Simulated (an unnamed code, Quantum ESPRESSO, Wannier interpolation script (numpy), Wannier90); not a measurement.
# 1T MoSTe monolayer: Hall conductivities by two programs, part 2 of 2

Aim: run one cell of 1T MoSTe monolayer through two programs and see how far the Hall conductivities agree.

unnamed code, and Quantum ESPRESSO with Wannier90; PBE, plane waves, spinors with spin–orbit coupling; Wannier interpolation.

So far. Step 7 (Sums over the zone): On the meshes from coarse to fine the spin Hall component z:xy at 100 K reads 0.024, 0.038 and 0.038 (hbar/e) e²/h. The value is small. Step 8 (Self-consistent run, Quantum ESPRESSO): The run, held to time reversal, converged; its Fermi energy lies at 2.43 eV on this program's zero.

## Step 9: Non-self-consistent run

Level of this step: PBE plane-wave DFT on spinors with spin-orbit coupling, PseudoDojo norm-conserving fully relativistic potentials (Quantum ESPRESSO).

This interface needs every point of a uniform mesh, without symmetry, and many empty states for the outer window.

File nscf.in:

```
&control
  calculation = 'nscf', prefix = 'w', outdir = './tmp', pseudo_dir = './pseudo', verbosity = 'low'
/
&system
  ibrav = 0, nat = 3, ntyp = 3
  ecutwfc = 82
  occupations = 'smearing', smearing = 'fd', degauss = 0.003675
  nbnd = 112
  noncolin = .true., lspinorb = .true.
  nosym = .true., noinv = .true.
/
&electrons
  conv_thr = 1e-09, mixing_beta = 0.4, mixing_mode = 'TF', electron_maxstep = 100, diago_full_acc = .true.
/
CELL_PARAMETERS angstrom
 3.32704883 -0.00000000 0.00000000
 -1.66352441 2.88130880 -0.00000000
 0.00000000 0.00000000 16.15000000
ATOMIC_SPECIES
 Mo 1.0 Mo.upf
 S 1.0 S.upf
 Te 1.0 Te.upf
ATOMIC_POSITIONS crystal
 Mo -0.00000000 -0.00000000 0.51146420
 S 0.33333333 0.66666667 0.60185939
 Te 0.66666667 0.33333333 0.38667642
K_POINTS crystal
25
 0.0000000000 0.0000000000 0.0000000000 0.04000000
 0.0000000000 0.2000000000 0.0000000000 0.04000000
 0.0000000000 0.4000000000 0.0000000000 0.04000000
 ... (the rest of the uniform mesh)
```

Run with:

```
OMP_NUM_THREADS=1 mpirun -n 4 pw.x -nk 4 -in nscf.in > nscf.out
```

Output:

```text
[excerpt: banner, timings and solver notes left out]
[banner, memory and clock lines left out]
     bravais-lattice index     =            0
     lattice parameter (alat)  =       6.2872  a.u.
     unit-cell volume          =    1044.7638 (a.u.)^3
     number of atoms/cell      =            3
     number of atomic types    =            3
     number of electrons       =        36.00
     number of Kohn-Sham states=          112
     kinetic-energy cutoff     =      82.0000  Ry
     charge density cutoff     =     328.0000  Ry
[...]
15.7877  15.7988  16.2262  16.2313  16.5271  16.5305  16.9522  16.9590
    17.1557  17.1713  17.4331  17.4359  17.7090  17.7174  18.3986  18.3997
    19.3281  19.3700  19.5901  19.6149  20.0270  20.0371  20.3854  20.4108
    20.7689  20.7739  20.9508  20.9612  21.5528  21.5913  22.0409  22.0509
    22.4402  22.5206  22.9157  22.9235  23.2914  23.3391  23.9141  23.9477
     the Fermi energy is     2.3423 ev
     (compare with:     2.4301 eV, computed in scf)
     XML data file, pseudopotentials, collected wavefunctions
```

## Step 10: Overlaps, projections and spin matrices

Overlaps between neighbouring points give spreads and the position operator; the spin matrices serve the spin current.

File pw2wan.in:

```
&inputpp
  outdir = './tmp', prefix = 'w', seedname = 'w'
  write_mmn = .true., write_amn = .true., write_spn = .true., spn_formatted = .true.
/
```

Run with:

```
OMP_NUM_THREADS=1 mpirun -n 4 pw2wannier90.x -in pw2wan.in > pw2wannier90.out
```

Output:

```text
[excerpt: banner, timings and solver notes left out]
[banner, memory and clock lines left out]
     Reading nscf_save data
     ./tmp/w.save/
     IMPORTANT: XC functional enforced from input :
     Exchange-correlation= PBE
                           (   1   4   3   4   0   0   0)
     Any further DFT definition will be discarded
     Please, verify this is what you really want
     Reading collected, re-writing distributed wavefunctions
      Spin CASE ( non-collinear )
  Wannier mode is: standalone
  -----------------
  *** Reading nnkp
  -----------------
[...]
0.000000    0.000000    2.482704  2  1  1    1.000000
[... cut ...]
  *** Compute  A projections
  Number of local k points =       25
  AMN calculated
  ---------------
  *** Compute  M
  ---------------
  Number of local k points =       25
  MMN calculated
  ------------------
  *** Compute  Spin
  ------------------
  Number of local k points =       25
  SPIN calculated
  *** Orbital terms are not computed
  *** SHC terms are not computed
  ----------------
  *** Write bands
  ----------------
  *** Plot info is not printed
  *** Parity info is not printed
  ------------
  *** Stop pp
  ------------
     Internal routines:
     Internal routines:
```

## Step 11: Subspace and localisation

Wannier90 first disentangles the subspace, then fixes the gauge.

File w.win:

```
num_wann = 28
num_bands = 94
exclude_bands = 1-18
dis_win_max = 23.06
dis_froz_max = 5.62
dis_num_iter = 200
dis_conv_tol = 1e-7
dis_mix_ratio = 0.8
num_iter = 200
conv_tol = 1e-6
conv_window = 4
num_print_cycles = 50
guiding_centres = true
spinors = true
spn_formatted = true
write_u_matrices = true
begin projections
f=-0.000000,-0.000000,0.511464:s;d
f=0.333333,0.666667,0.601859:s;p
f=0.666667,0.333333,0.386676:s;p
end projections
begin unit_cell_cart
ang
 3.32704883 -0.00000000 0.00000000
 -1.66352441 2.88130880 -0.00000000
 0.00000000 0.00000000 16.15000000
end unit_cell_cart
begin atoms_frac
Mo -0.00000000 -0.00000000 0.51146420
S 0.33333333 0.66666667 0.60185939
Te 0.66666667 0.33333333 0.38667642
end atoms_frac
mp_grid = 5 5 1
begin kpoints
 0.0000000000 0.0000000000 0.0000000000
 0.0000000000 0.2000000000 0.0000000000
 0.0000000000 0.4000000000 0.0000000000
 ... (the rest of the uniform mesh)
end kpoints
```

Run with:

```
OMP_NUM_THREADS=1 mpirun -n 4 wannier90.x w > wannier90.out
```

Output:

```text
[excerpt: banners, tables of k-points and intermediate centres left out]
                                    SYSTEM
                                    ------
                              Lattice Vectors (Ang)
                    a_1     3.327049  -0.000000   0.000000
                    a_2    -1.663524   2.881309  -0.000000
                    a_3     0.000000   0.000000  16.150000
                   Unit Cell Volume:     154.81802  (Ang^3)
                        Reciprocal-Space Vectors (Ang^-1)
                    b_1     1.888516   1.090335  -0.000000
[...]
 All done: wannier90 exiting
```

Wannier90's subspace iteration was stopped at its cap, which is common practice; the check of the interpolation is the first test of the model.

Read from the output:

```yaml
gauge_invariant_spread: 34.52 Å²
diagonal_spread: 0.08070 Å²
off_diagonal_spread: 6.053 Å²
total_spread: 40.65 Å²
```

Interpolated by postw90 (geninterp) along a path through the zone, the model misses the run's bands near the Fermi energy by 16 meV r.m.s. (64 meV at most).

## Step 12: Sums over the zone

The same sums are made on Wannier90's model.

A script takes Wannier90's subspace and gauge as they are, with no iterations of its own, and reads the exact spin matrices. Pairs of states closer than 0.02 eV are damped in the spin and orbital sums (the key broadening serves the optics alone). Meshes are rounded to multiples of the Wannier mesh, and the results are averaged over the point group, which imposes its zeros and equalities. The cell holds 16.1 Å along the normal, vacuum included. Logs give S/cm of that cell; tables and results give the sheet's conductance, and components with a current or field along the normal have no meaning.

File berry.in:

```
seed = w
model = wannier90
reduce_mesh = true
fermi_energy = 2.44566
temperature = 100
threads = 4
meshes = 55 55 1  120 120 1  180 180 1
outer_window = -11.89 23.06
frozen_window = -11.89 5.62
broadening = 0.1
plane = -0.5 -0.5 -0.0  1 0 0  0 1 0
plane_points = 61
```

Run with:

```
python berry.py berry.in
```

Output:

```text
Wannier interpolation of Berry-phase quantities

 bands 94, functions 28, k-points 25 (5 5 1), neighbours 8
 states in the outer window: 82 to 92; frozen: 22 to 25
 subspace: Omega_I = 34.5169 A^2 [...]; least singular value of the projections 1.67e-01; [...]; share on the trial orbitals 0.9108
 total spread 40.6503 A^2
   n      centre (A)                     spread (A^2)
   1   -0.0001   -0.0069    6.9691     1.7879
   2   -0.0001   -0.0069    6.9691     1.7879
   3   -0.0005   -0.0585    8.3489     1.4893
   4   -0.0005   -0.0585    8.3489     1.4893
   5    0.0009   -0.0288    8.1688     1.5197
   6    0.0009   -0.0288    8.1688     1.5197
[...]
sums are averaged over 12 operations of the point group (6 with time reversal)
 model ready after 1 s

 anomalous Hall conductivity at the Fermi level (S/cm)
   mesh            T = 0: yz          zx          xy    |  T: yz          zx          xy       seconds   points summed
   55   55    1          0.0         0.0         0.0  |         0.0         0.0         0.0       1.0      3025
  120  120    1          0.0         0.0         0.0  |         0.0         0.0         0.0       0.6      1525
  180  180    1          0.0         0.0         0.0  |         0.0         0.0         0.0       1.1      3175
 mesh 55 55 1: spin Hall z:xy x:yz y:zx       3.6       0.5       1.8; orbital     452.8     104.4     508.6; Nernst   0.000   0.000   0.000
 mesh 120 120 1: spin Hall z:xy x:yz y:zx       0.1       0.6       1.7; orbital     462.5     104.3     505.7; Nernst   0.000   0.000   0.000
 mesh 180 180 1: spin Hall z:xy x:yz y:zx       0.1       0.6       1.7; orbital     462.6     104.3     505.7; Nernst   0.000   0.000   0.000
 largest part removed by the averaging on the shifted mesh 55 55 1 (noise of model and mesh): ahc 0, shc 0, ohc 14

 at the Fermi level, T = 100 K: states below 18.000, density of states 0.000 /eV a cell
[...]
plasma energies xx yy zz (eV):    0.007    0.007    0.000
[...]
spin Hall conductivity ((hbar/e) S/cm); rows current, columns field
   x         4.6        0.0        0.0
             0.0       -4.6        0.6
             0.0       -1.7        0.0
   y         0.0       -4.6       -0.6
            -4.6        0.0        0.0
             1.7        0.0        0.0
   z         0.0        0.1        0.0
            -0.1        0.0        0.0
             0.0        0.0        0.0
 orbital (atom-centred) Hall conductivity ((hbar/e) S/cm); rows current, columns field
   x      -189.1        0.0        0.0
             0.0      189.1      104.3
             0.0     -505.7        0.0
   y         0.0      189.1     -104.3
           189.1        0.0        0.0
           505.7        0.0        0.0
   z         0.0      462.6        0.0
          -462.6        0.0        0.0
             0.0        0.0        0.0
[...]
curvature map on 61 x 61 points: largest |Omega| x y z (A^2)        7.9        9.1      164.9

 done after 5 s
```

The job ended after 5.3 s (4 threads; peak memory 0.19 GiB).

The model follows the run's bands within 1.68 eV of the Fermi energy to 16 meV r.m.s. and 64 meV at worst, inside the 50 and 400 meV that were set as limits.

On the meshes from coarse to fine the spin Hall component z:xy at 100 K reads 0.015, 0.000 and 0.000 (hbar/e) e²/h. The value is small.

## Step 13: The two chains compared

Potentials: PAW in the unnamed code, norm-conserving in Quantum ESPRESSO. Cutoffs 420 and 1115.7 eV, self-consistent meshes 7×7×1 and 7×7×1, smearing 0.05 and 0.05 eV.

| quantity | unnamed code | Quantum ESPRESSO |
| --- | --- | --- |
| spin Hall conductivity ((hbar/e) e²/h) | 0.038 | 0 |
| miss along the path near the Fermi energy, r.m.s. (eV) | 0.02295 | 0.0155 |

The runs together. Spin Hall conductivity against shift of the Fermi energy, zero at the neutral filling; values in (hbar/e) e²/h:

| shift of the Fermi energy (eV) | unnamed code | Quantum ESPRESSO |
| --- | --- | --- |
| -1.50 | -0.315 | -0.08 |
| -1.35 | -0.552 | -0.288 |
| -1.20 | -1.14 | -0.89 |
| -1.05 | -2.03 | -2.73 |
| -0.95 | -0.709 | -0.682 |
| -0.80 | 0.119 | 0.063 |
| -0.65 | 0.29 | 0.163 |
| -0.50 | 0.558 | 0.551 |
| -0.35 | 0.559 | 0.547 |
| -0.20 | 0.499 | 0.61 |
| -0.05 | 0.04 | 0.004 |
| 0.00 | 0.038 | 0 |
| 0.05 | 0.033 | -0.003 |
| 0.20 | -0.166 | -0.293 |
| 0.35 | -0.398 | -0.583 |
| 0.50 | -0.083 | -0.226 |
| 0.65 | 0.568 | 0.543 |
| 0.80 | 0.783 | 0.618 |
| 0.95 | 1.93 | 1.86 |
| 1.05 | 2.03 | 2.72 |
| 1.20 | -0.037 | -0.296 |
| 1.35 | 0.19 | 0.274 |
| 1.50 | -0.003 | -0.005 |

## Step 14: Outcome

- spin Hall conductivity, the unnamed code: 0.038 (hbar/e) e²/h
- spin Hall conductivity, Quantum ESPRESSO: 0 (hbar/e) e²/h
- direct gap between filled and empty bands: open
- Z₂ index of the sheet: 0

At the Fermi energy the spin Hall values are small in both programs, 0.038 and 0. The Z₂ index is 0: no edge states are protected by time reversal. Both models are summed by one script on like meshes, so this tests the states and the Wannier functions, not the sum. The spin operators differ too: projected for the unnamed code, exact for Quantum ESPRESSO. The orbital Hall values in the logs, 1.76 and 1.93, use the same shells but different trial orbitals. Only the intrinsic part is computed; wherever there are carriers, scattering adds side-jump and skew parts of either sign.

[Logs and program files are shortened in this print: banners, set-up blocks, solver, clock and traceback lines can be left out without a mark of their own.]

[Logs are printed without paths, hosts, clocks, repeated set-up lines and the standing remarks that a program may print on its own settings, such as how far it seeks lower states.]

[Hosts, paths, dates, database ids (printed as entryN), source tags and the programs' standing remarks are cut or masked in the printed files.]

[Where a cell is said to come from a database of computed structures, the database is the Materials Project.]

[Lattice constants of own cells that a recipe calls measured were typed without a cited source.]

[This study's Quantum ESPRESSO runs used version 7.5.]
